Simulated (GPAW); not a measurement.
**BTe (GaSe-type monolayer): sheet polarisability**

Aim: the sheet polarisability of BTe (GaSe-type monolayer), with and without local fields.

Calculated with GPAW 26.7.0; PBE and many-body steps on it, plane waves.

### Step 1. Starting point

The cell holds 4 atoms: 2 B and 2 Te. Cell: a = 3.554 Å, b = 3.554 Å, c = 14.500 Å, α = 90.0°, β = 90.0°, γ = 120.0°. Vacuum lies along c.

As a file:

```xyz
4
Lattice="3.5537 0.0000 0.0000 -1.7769 3.0776 0.0000 0.0000 0.0000 14.5000" Properties=species:S:1:pos:R:3
B     0.0000    2.0517    8.1057
B     0.0000    2.0517    6.3943
Te    1.7769    1.0259    9.1633
Te    1.7769    1.0259    5.3367
```

The structure was relaxed with PBE. The runs that relaxed it are not among those shown. Spin-orbit coupling is left out unless a step names it.

### Step 2. Empty states on the mesh, 15×15×1 mesh, 210 bands

This step: GPAW 26.7.0; DFT, PBE, plane waves, PAW.

The sums over transitions need many empty states on a uniform mesh; this step solves for them.

run.py

```python
import json
import numpy as np
from gpaw.mpi import world
from gpaw import GPAW

calc = GPAW('gs.gpw').fixed_density(kpts={'size': (15, 15, 1), 'gamma': True},
    nbands=245,
    convergence={'bands': 210},
    txt='nscf.txt')
calc.write('full.gpw', mode='all')
res = {}
kpts = calc.get_ibz_k_points()
res['kpts'] = kpts
res['eigenvalues'] = [calc.get_eigenvalues(kpt=k) for k in range(len(kpts))]
res['n_electrons'] = calc.get_number_of_electrons()

if world.rank == 0:
    with open('result.json', 'w') as f:
        json.dump(res, f, default=lambda x: x.tolist())
```

The run is started by

```sh
mpirun -n 4 gpaw python run.py
```

Numbers of over 12 decimals in the logs are rounded to 6 here.

What it wrote:

```text
Diagonalizing LCAO Hamiltonian
Converting LCAO to pw mode
convergence criteria:
- Maximum integral of absolute [eigenst]ate change: 4e-08 eV^2 / valence electron
maximum number of iterations: 100

SCF iterations
|iter     |     time |      energy | eigst |  dens |
|iter:   1|  |             | +4.67 |       |
|iter:   2|  |             | +3.49 |       |
|iter:   3|  |             | +2.40 |       |
[...]
|iter:  15|  |             | -6.90 |       |
|iter:  16|  |             | -7.18 |       |
|iter:  17|  |             | -7.47c|       |
SCF steps: 17
  __  _  _
 | _ |_)|_||  |
 |__||  | ||/\| - 26.7.0

Input parameters:
  mode=PW(ecut=600.0),
  convergence={'bands': 210},
  gpts=array([21, 21, 84]),
  kpts=MonkhorstPack(size=(15, 15, 1), gamma=True),
  maxiter=100,
  nbands=245,
  occupations=Occupations(name='fermi-dirac', width=0.001, fixmagmom=False),
  parallel={},
  xc=XC(name='PBE')
# Writing to full.gpw (mode='all')
  [... matrices ...]

timing:  # [seconds]
  Total: 0.162  # ━━━━━━━━━━━━━━━━━━━━━━━━━━━━━━━━━━━━━━━━━━━━━━━━━━━━━━━━━━━
```

Wall time 6.3 min (4 MPI ranks of Arm Neoverse V1, shared host); peak memory 1.6 GiB; 25 min of CPU time.

This step gave:

```
gap                                                           : 1.519 eV
k of the valence top                                          : 0, 0, 0
k of the conduction bottom                                    : 0.3333, 0.3333, 0
least direct gap                                              : 2.376 eV
k points computed                                             : 27
lowest point of the top converged band, above the valence top : 62.8305 eV
```

On this mesh the gap is 1.519 eV.

### Step 3. RPA response

The response function is computed on a frequency grid, with local fields up to the given cutoff.

This step: linear response, RPA, on PBE, plane waves, PAW.

run.py

```python
import json
import numpy as np
from gpaw.mpi import world
from gpaw.response.df import DielectricFunction

df = DielectricFunction('full.gpw',
    ecut=50,
    nbands=210,
    eta=0.2,
    frequencies={'type': 'nonlinear', 'domega0': 0.05, 'omega2': 10.0},
    intraband=False,
    truncation='2D',
    txt='df.txt')
res = {'optical': {}, 'eels': []}
for d in 'x':
    y0, y = df.get_polarizability(direction=d, xc='RPA', filename=None)
    res['optical'][d] = [y0.real, y0.imag, y.real, y.imag]
res['w'] = df.get_frequencies()
for q_c in [[0.0666666667, 0, 0], [0.2, 0, 0], [0.4666666667, 0, 0], [0.8, 0, 0], [1.2, 0, 0]]:
    res['eels'].append(df.get_eels_spectrum(q_c=q_c, xc='RPA', filename=None))

if world.rank == 0:
    with open('result.json', 'w') as f:
        json.dump(res, f, default=lambda x: x.tolist())
```

The run is started by

```sh
mpirun -n 4 gpaw python run.py
```

What it wrote:

```text
Using integrator: PointIntegrator
NonLinearFrequencyDescriptor(from 0.000 to 79.160 eV, 371 points)
Nonperiodic BCs:  [False False  True]
Using integrator: PointIntegrator
NonLinearFrequencyDescriptor(from 0.000 to 79.160 eV, 371 points)
Nonperiodic BCs:  [False False  True]

Calculating chi0 body with:
    Ground state adapter containing:
    Number of spins: 1
    Number of kpoints: 225
    Number of irreducible kpoints: 27
    Number of completely occupied states: 9
    Number of partially occupied states: 9
    Occupied states memory: 5.087219 M / cpu

    Linear response parametrization:
    q_c: [0.0, 0.0, 0.0]
    Number of frequency points: 371
    Planewave cutoff: 50.0
    Number of bands: 210
    Number of planewaves: 113
    Broadening (eta): 0.2
    comm.size: 4
    kncomm.size: 4
    blockcomm.size: 1

    Memory estimate of potentially large arrays:
        chi0_wGG: 72.285446 M / cpu
Integrating chi0 body.

Symmetries of q_c:
    Direct symmetries (Uq -> q): 12
    Indirect symmetries (TUq -> q): 12
In total 24 allowed symmetries.

  [... matrices ...]
27 groups of equivalent kpoints. 88.0% reduction.

Integral kind: spectral function

Calculating chi0 optical extensions with:
    Ground state adapter containing:
    Number of spins: 1
    Number of kpoints: 225
    Number of irreducible kpoints: 27
    Number of completely occupied states: 9
    Number of partially occupied states: 9
    Occupied states memory: 5.087219 M / cpu

    Linear response parametrization:
    Number of frequency points: 371
    Planewave cutoff: 50.0
    Number of bands: 210
    Number of planewaves: 113
    Broadening (eta): 0.2
Integrating chi0 head and wings.

Symmetries of q_c:
    Direct symmetries (Uq -> q): 12
    Indirect symmetries (TUq -> q): 12
In total 24 allowed symmetries.

  [... matrices ...]
27 groups of equivalent kpoints. 88.0% reduction.

Integral kind: spectral function wings

Calculating chi0 body with:
    Ground state adapter containing:
    Number of spins: 1
    Number of kpoints: 225
    Number of irreducible kpoints: 27
    Number of completely occupied states: 9
    Number of partially occupied states: 9
    Occupied states memory: 5.087219 M / cpu

    Linear response parametrization:
    q_c: [0.0666666667, 0.0, 0.0]
    Number of frequency points: 371
    Planewave cutoff: 50.0
    Number of bands: 210
    Number of planewaves: 117
    Broadening (eta): 0.2
    comm.size: 4
    kncomm.size: 4
    blockcomm.size: 1

    Memory estimate of potentially large arrays:
        chi0_wGG: 77.493576 M / cpu
Integrating chi0 body.

Symmetries of q_c:
    Direct symmetries (Uq -> q): 4
    Indirect symmetries (TUq -> q): 0
In total 4 allowed symmetries.

  [... matrices ...]
120 groups of equivalent kpoints. 46.666667% reduction.

Integral kind: spectral function

[... 4 further calls ...]
```

The job ended after 4 min (4 MPI ranks; peak memory 2.3 GiB).

This step gave:

| Item | Value |
| --- | --- |
| static polarisability of the sheet (Å) | 5.261 |
| the same without local fields | 5.839 |

The static value is 5.26.

RPA, broadening 0.2 eV. Table of Im polarisability of the sheet by photon energy; read off at these points:

| photon energy (eV) | xx, no local fields (Å) | xx, local fields (Å) |
| --- | --- | --- |
| 0.0 | 0 | 0 |
| 1.0 | 0.127 | 0.110 |
| 2.0 | 0.397 | 0.340 |
| 3.0 | 2.83 | 2.38 |
| 4.0 | 15.1 | 12.7 |
| 4.6 | 17.0 | 14.1 |
| 4.8 | 15.2 | 14.5 |
| 5.0 | 10.3 | 10.2 |
| 6.0 | 5.63 | 5.28 |
| 7.0 | 4.21 | 4.24 |
| 8.0 | 2.27 | 2.33 |
| 9.0 | 1.34 | 1.50 |
| 10.0 | 1.01 | 1.02 |
| 11.0 | 0.793 | 0.751 |
| 12.0 | 0.653 | 0.631 |
| 13.0 | 0.503 | 0.493 |
| 14.0 | 0.361 | 0.360 |
| 15.0 | 0.322 | 0.305 |
| 16.0 | 0.270 | 0.256 |
| 17.0 | 0.250 | 0.242 |
| 18.0 | 0.191 | 0.203 |
| 19.0 | 0.153 | 0.203 |
| 20.0 | 0.125 | 0.159 |
| 21.0 | 0.107 | 0.144 |
| 22.0 | 0.0785 | 0.104 |
| 23.0 | 0.0757 | 0.0915 |
| 24.0 | 0.0733 | 0.0885 |
| 25.0 | 0.0615 | 0.0819 |
| 26.0 | 0.0563 | 0.0746 |
| 27.0 | 0.0499 | 0.0663 |
| 28.0 | 0.0442 | 0.0620 |
| 29.0 | 0.0433 | 0.0637 |
| 30.0 | 0.0381 | 0.0604 |
| 31.0 | 0.0360 | 0.0560 |
| 32.0 | 0.0285 | 0.0445 |
| 33.0 | 0.0279 | 0.0393 |
| 34.0 | 0.0258 | 0.0367 |
| 35.0 | 0.0235 | 0.0346 |
| 36.0 | 0.0211 | 0.0306 |
| 37.0 | 0.0216 | 0.0293 |
| 38.0 | 0.0213 | 0.0296 |
| 39.0 | 0.0193 | 0.0280 |

### Step 4. RPA response, local-field cutoff (15×15×1 mesh, 210 bands, screening to 100 eV, broadening 0.2 eV)

run.py, as its differences from that of step 3:

```diff
@@ -6,3 +6,3 @@
 df = DielectricFunction('full.gpw',
-    ecut=50,
+    ecut=100,
     nbands=210,
@@ -18,3 +18,3 @@
 res['w'] = df.get_frequencies()
-for q_c in [[0.0666666667, 0, 0], [0.2, 0, 0], [0.4666666667, 0, 0], [0.8, 0, 0], [1.2, 0, 0]]:
+for q_c in [[0.4666666667, 0, 0]]:
     res['eels'].append(df.get_eels_spectrum(q_c=q_c, xc='RPA', filename=None))
```

The run is started by

```sh
mpirun -n 4 gpaw python run.py
```

What it wrote:

```text
Using integrator: PointIntegrator
NonLinearFrequencyDescriptor(from 0.000 to 79.160 eV, 371 points)
Nonperiodic BCs:  [False False  True]
Using integrator: PointIntegrator
NonLinearFrequencyDescriptor(from 0.000 to 79.160 eV, 371 points)
Nonperiodic BCs:  [False False  True]

Calculating chi0 body with:
    Ground state adapter containing:
    Number of spins: 1
    Number of kpoints: 225
    Number of irreducible kpoints: 27
    Number of completely occupied states: 9
    Number of partially occupied states: 9
    Occupied states memory: 5.087219 M / cpu

    Linear response parametrization:
    q_c: [0.0, 0.0, 0.0]
    Number of frequency points: 371
    Planewave cutoff: 100.0
    Number of bands: 210
    Number of planewaves: 341
    Broadening (eta): 0.2
    comm.size: 4
    kncomm.size: 4
    blockcomm.size: 1

    Memory estimate of potentially large arrays:
        chi0_wGG: 658.267990 M / cpu
Integrating chi0 body.

Symmetries of q_c:
    Direct symmetries (Uq -> q): 12
    Indirect symmetries (TUq -> q): 12
In total 24 allowed symmetries.

  [... matrices ...]
27 groups of equivalent kpoints. 88.0% reduction.

Integral kind: spectral function

Calculating chi0 optical extensions with:
    Ground state adapter containing:
    Number of spins: 1
    Number of kpoints: 225
    Number of irreducible kpoints: 27
    Number of completely occupied states: 9
    Number of partially occupied states: 9
    Occupied states memory: 5.087219 M / cpu

    Linear response parametrization:
    Number of frequency points: 371
    Planewave cutoff: 100.0
    Number of bands: 210
    Number of planewaves: 341
    Broadening (eta): 0.2
Integrating chi0 head and wings.

Symmetries of q_c:
    Direct symmetries (Uq -> q): 12
    Indirect symmetries (TUq -> q): 12
In total 24 allowed symmetries.

  [... matrices ...]
27 groups of equivalent kpoints. 88.0% reduction.

Integral kind: spectral function wings

Calculating chi0 body with:
    Ground state adapter containing:
    Number of spins: 1
    Number of kpoints: 225
    Number of irreducible kpoints: 27
    Number of completely occupied states: 9
    Number of partially occupied states: 9
    Occupied states memory: 5.087219 M / cpu

    Linear response parametrization:
    q_c: [0.4666666667, 0.0, 0.0]
    Number of frequency points: 371
    Planewave cutoff: 100.0
    Number of bands: 210
    Number of planewaves: 371
    Broadening (eta): 0.2
    comm.size: 4
    kncomm.size: 4
    blockcomm.size: 1

    Memory estimate of potentially large arrays:
        chi0_wGG: 779.187180 M / cpu
Integrating chi0 body.

Symmetries of q_c:
    Direct symmetries (Uq -> q): 4
    Indirect symmetries (TUq -> q): 0
In total 4 allowed symmetries.

  [... matrices ...]
120 groups of equivalent kpoints. 46.666667% reduction.

Integral kind: spectral function
```

Run time: 1.7 min. Hardware: 4 MPI ranks; peak memory 10 GiB.

Numbers from this step:

| Quantity | Value |
| --- | --- |
| static polarisability of the sheet (Å) | 5.054 |
| the same without local fields | 5.839 |

The static value is 5.05.

### Step 5. RPA response, fewer bands (15×15×1 mesh, 14 bands, screening to 50 eV, broadening 0.2 eV)

run.py, as its differences from that of step 4:

```diff
@@ -6,4 +6,4 @@
 df = DielectricFunction('full.gpw',
-    ecut=100,
-    nbands=210,
+    ecut=50,
+    nbands=14,
     eta=0.2,
@@ -18,3 +18,3 @@
 res['w'] = df.get_frequencies()
-for q_c in [[0.4666666667, 0, 0]]:
+for q_c in []:
     res['eels'].append(df.get_eels_spectrum(q_c=q_c, xc='RPA', filename=None))
```

The run is started by

```sh
mpirun -n 4 gpaw python run.py
```

What it wrote:

```text
Using integrator: PointIntegrator
NonLinearFrequencyDescriptor(from 0.000 to 19.542 eV, 217 points)
Nonperiodic BCs:  [False False  True]
Using integrator: PointIntegrator
NonLinearFrequencyDescriptor(from 0.000 to 19.542 eV, 217 points)
Nonperiodic BCs:  [False False  True]

Calculating chi0 body with:
    Ground state adapter containing:
    Number of spins: 1
    Number of kpoints: 225
    Number of irreducible kpoints: 27
    Number of completely occupied states: 9
    Number of partially occupied states: 9
    Occupied states memory: 5.087219 M / cpu

    Linear response parametrization:
    q_c: [0.0, 0.0, 0.0]
    Number of frequency points: 217
    Planewave cutoff: 50.0
    Number of bands: 14
    Number of planewaves: 113
    Broadening (eta): 0.2
    comm.size: 4
    kncomm.size: 4
    blockcomm.size: 1

    Memory estimate of potentially large arrays:
        chi0_wGG: 42.280167 M / cpu
Integrating chi0 body.

Symmetries of q_c:
    Direct symmetries (Uq -> q): 12
    Indirect symmetries (TUq -> q): 12
In total 24 allowed symmetries.

  [... matrices ...]
27 groups of equivalent kpoints. 88.0% reduction.

Integral kind: spectral function

Calculating chi0 optical extensions with:
    Ground state adapter containing:
    Number of spins: 1
    Number of kpoints: 225
    Number of irreducible kpoints: 27
    Number of completely occupied states: 9
    Number of partially occupied states: 9
    Occupied states memory: 5.087219 M / cpu

    Linear response parametrization:
    Number of frequency points: 217
    Planewave cutoff: 50.0
    Number of bands: 14
    Number of planewaves: 113
    Broadening (eta): 0.2
Integrating chi0 head and wings.

Symmetries of q_c:
    Direct symmetries (Uq -> q): 12
    Indirect symmetries (TUq -> q): 12
In total 24 allowed symmetries.

  [... matrices ...]
27 groups of equivalent kpoints. 88.0% reduction.

Integral kind: spectral function wings
```

Run time: 4.8 s. Hardware: 4 MPI ranks; peak memory 1.3 GiB; 19 s of CPU time.

This step gave:

| Property | Result |
| --- | --- |
| static polarisability of the sheet (Å) | 4.817 |
| the same without local fields | 5.242 |

### Step 6. RPA response, scissors (15×15×1 mesh, 210 bands, screening to 50 eV, broadening 0.2 eV)

run.py, as its differences from that of step 5:

```diff
@@ -7,3 +7,3 @@
     ecut=50,
-    nbands=14,
+    nbands=210,
     eta=0.2,
@@ -12,2 +12,3 @@
     truncation='2D',
+    eshift=0.5,
     txt='df.txt')
```

The run is started by

```sh
mpirun -n 4 gpaw python run.py
```

What it wrote:

```text
Using integrator: PointIntegrator
NonLinearFrequencyDescriptor(from 0.000 to 79.160 eV, 371 points)
Nonperiodic BCs:  [False False  True]
Using integrator: PointIntegrator
NonLinearFrequencyDescriptor(from 0.000 to 79.160 eV, 371 points)
Nonperiodic BCs:  [False False  True]

Calculating chi0 body with:
    Ground state adapter containing:
    Number of spins: 1
    Number of kpoints: 225
    Number of irreducible kpoints: 27
    Number of completely occupied states: 9
    Number of partially occupied states: 9
    Occupied states memory: 5.087219 M / cpu

[...]
Ground state adapter containing:
    Number of spins: 1
    Number of kpoints: 225
    Number of irreducible kpoints: 27
    Number of completely occupied states: 9
    Number of partially occupied states: 9
    Occupied states memory: 5.087219 M / cpu

    Linear response parametrization:
    Number of frequency points: 371
    Planewave cutoff: 50.0
    Number of bands: 210
    Number of planewaves: 113
    Broadening (eta): 0.2
Integrating chi0 head and wings.

Symmetries of q_c:
    Direct symmetries (Uq -> q): 12
    Indirect symmetries (TUq -> q): 12
In total 24 allowed symmetries.

  [... matrices ...]
27 groups of equivalent kpoints. 88.0% reduction.

Integral kind: spectral function wings
```

It took 25 s on 4 MPI ranks; peak memory 2.1 GiB; 100 s of CPU time.

Numbers from this step:

* static polarisability of the sheet (Å): 4.786
* the same without local fields: 5.284

The static value is 4.79.

RPA, broadening 0.2 eV. Im polarisability of the sheet against photon energy; read off at these points:

| photon energy (eV) | xx, no local fields (Å) | xx, local fields (Å) |
| --- | --- | --- |
| 0.0 | 0 | 0 |
| 1.0 | 0.0887 | 0.0773 |
| 2.0 | 0.244 | 0.211 |
| 3.0 | 0.828 | 0.705 |
| 4.0 | 6.09 | 5.11 |
| 5.0 | 15.7 | 12.7 |
| 5.2 | 16.9 | 15.1 |
| 6.0 | 7.27 | 6.95 |
| 7.0 | 4.43 | 4.30 |
| 8.0 | 2.51 | 2.72 |
| 9.0 | 1.71 | 1.90 |
| 10.0 | 1.13 | 1.25 |
| 11.0 | 0.801 | 0.802 |
| 12.0 | 0.706 | 0.681 |
| 13.0 | 0.591 | 0.597 |
| 14.0 | 0.424 | 0.426 |
| 15.0 | 0.323 | 0.330 |
| 16.0 | 0.296 | 0.304 |
| 17.0 | 0.275 | 0.252 |
| 18.0 | 0.202 | 0.226 |
| 19.0 | 0.181 | 0.220 |
| 20.0 | 0.136 | 0.187 |
| 21.0 | 0.117 | 0.157 |
| 22.0 | 0.0968 | 0.133 |
| 23.0 | 0.0773 | 0.0956 |
| 24.0 | 0.0743 | 0.0925 |
| 25.0 | 0.0691 | 0.0919 |
| 26.0 | 0.0593 | 0.0775 |
| 27.0 | 0.0543 | 0.0719 |
| 28.0 | 0.0491 | 0.0698 |
| 29.0 | 0.0469 | 0.0651 |
| 30.0 | 0.0402 | 0.0608 |
| 31.0 | 0.0378 | 0.0589 |
| 32.0 | 0.0314 | 0.0505 |
| 33.0 | 0.0275 | 0.0414 |
| 34.0 | 0.0261 | 0.0383 |
| 35.0 | 0.0259 | 0.0378 |
| 36.0 | 0.0219 | 0.0315 |
| 37.0 | 0.0208 | 0.0303 |
| 38.0 | 0.0224 | 0.0312 |
| 39.0 | 0.0206 | 0.0292 |

### Step 7. RPA response, q off the mesh (15×15×1 mesh, 210 bands, screening to 30 eV, broadening 0.2 eV)

run.py, as its differences from that of step 6:

```diff
@@ -6,3 +6,3 @@
 df = DielectricFunction('full.gpw',
-    ecut=50,
+    ecut=30,
     nbands=210,
@@ -12,3 +12,2 @@
     truncation='2D',
-    eshift=0.5,
     txt='df.txt')
@@ -19,3 +18,3 @@
 res['w'] = df.get_frequencies()
-for q_c in []:
+for q_c in [[0.137, 0, 0]]:
     res['eels'].append(df.get_eels_spectrum(q_c=q_c, xc='RPA', filename=None))
```

The run is started by

```sh
mpirun -n 4 gpaw python run.py
```

What it wrote:

```text
Using integrator: PointIntegrator
NonLinearFrequencyDescriptor(from 0.000 to 79.160 eV, 371 points)
Nonperiodic BCs:  [False False  True]
Using integrator: PointIntegrator
NonLinearFrequencyDescriptor(from 0.000 to 79.160 eV, 371 points)
Nonperiodic BCs:  [False False  True]

Calculating chi0 body with:
    Ground state adapter containing:
    Number of spins: 1
    Number of kpoints: 225
    Number of irreducible kpoints: 27
    Number of completely occupied states: 9
    Number of partially occupied states: 9
    Occupied states memory: 5.087219 M / cpu

[...]
Number of frequency points: 371
    Planewave cutoff: 30.0
    Number of bands: 210
    Number of planewaves: 67
    Broadening (eta): 0.2
    comm.size: 4
    kncomm.size: 4
    blockcomm.size: 1

    Memory estimate of potentially large arrays:
        chi0_wGG: 25.412277 M / cpu
Integrating chi0 body.

Symmetries of q_c:
    Direct symmetries (Uq -> q): 4
    Indirect symmetries (TUq -> q): 0
In total 4 allowed symmetries.

  [... matrices ...]
120 groups of equivalent kpoints. 46.666667% reduction.

Integral kind: spectral function

--- the script ended with ---
ValueError: Requested k-point is not on the grid. Please check that your q-points of interest are commensurate with the k-point grid.
```

Elapsed: 34 s, on 4 MPI ranks; peak memory 1.7 GiB.

The run stopped with an error after 34 s.

The program's words: ValueError: Requested k-point is not on the grid. Please check that your q-points of interest are commensurate with the k-point grid.

The fault put into this input: q off the mesh.

### Step 8. The runs together

Times are wall times on 4 MPI ranks of Arm Neoverse V1, shared host, good to a factor of about two.

The polarisability of a sheet is α = (ε − 1) L / 4π, with L the height of the cell, and does not depend on L.

```csv
run,static polarisability (Å),without local fields,time
RPA response,5.26,5.84,4 min
"RPA response, local-field cutoff (15×15×1 mesh, 210 bands, screening to 100 eV, broadening 0.2 eV)",5.05,5.84,1.7 min
"RPA response, fewer bands (15×15×1 mesh, 14 bands, screening to 50 eV, broadening 0.2 eV)",4.82,5.24,4.8 s
"RPA response, scissors (15×15×1 mesh, 210 bands, screening to 50 eV, broadening 0.2 eV)",4.79,5.28,25 s
```

### Step 9. What came out

| Quantity | Value |
| --- | --- |
| RPA response | static polarisability (Å) 5.26 |
| RPA response, local-field cutoff (15×15×1 mesh, 210 bands, screening to 100 eV, broadening 0.2 eV) | static polarisability (Å) 5.05 |
| RPA response, fewer bands (15×15×1 mesh, 14 bands, screening to 50 eV, broadening 0.2 eV) | static polarisability (Å) 4.82 |
| RPA response, scissors (15×15×1 mesh, 210 bands, screening to 50 eV, broadening 0.2 eV) | static polarisability (Å) 4.79 |

In the optical limit the electronic static polarisability (Å) is 5.26, against 5.84 without local fields. RPA response, local-field cutoff (15×15×1 mesh, 210 bands, screening to 100 eV, broadening 0.2 eV): static polarisability (Å) = 5.05. RPA response, fewer bands (15×15×1 mesh, 14 bands, screening to 50 eV, broadening 0.2 eV): static polarisability (Å) = 4.82. RPA response, scissors (15×15×1 mesh, 210 bands, screening to 50 eV, broadening 0.2 eV): static polarisability (Å) = 4.79. ε(0) converges slowly with a Γ-centred mesh, and this one is not shown settled. Unless a shift is named, the levels are those of the density functional, and only a kernel with a long-range part can bind an exciton.

[Paths, hosts, dates, memory and timing lines, banners, echoed tables and standing remarks are left out of the program output.]

[Logs are printed without paths, hosts, clocks, repeated set-up lines and the standing remarks that a program may print on its own settings, such as how far it seeks lower states.]

[Runs of the session that timed out or met a known fault of the program may be left out.]

[Hosts, paths, dates, database ids (printed as entryN), source tags and the programs' standing remarks are cut or masked in the printed files.]
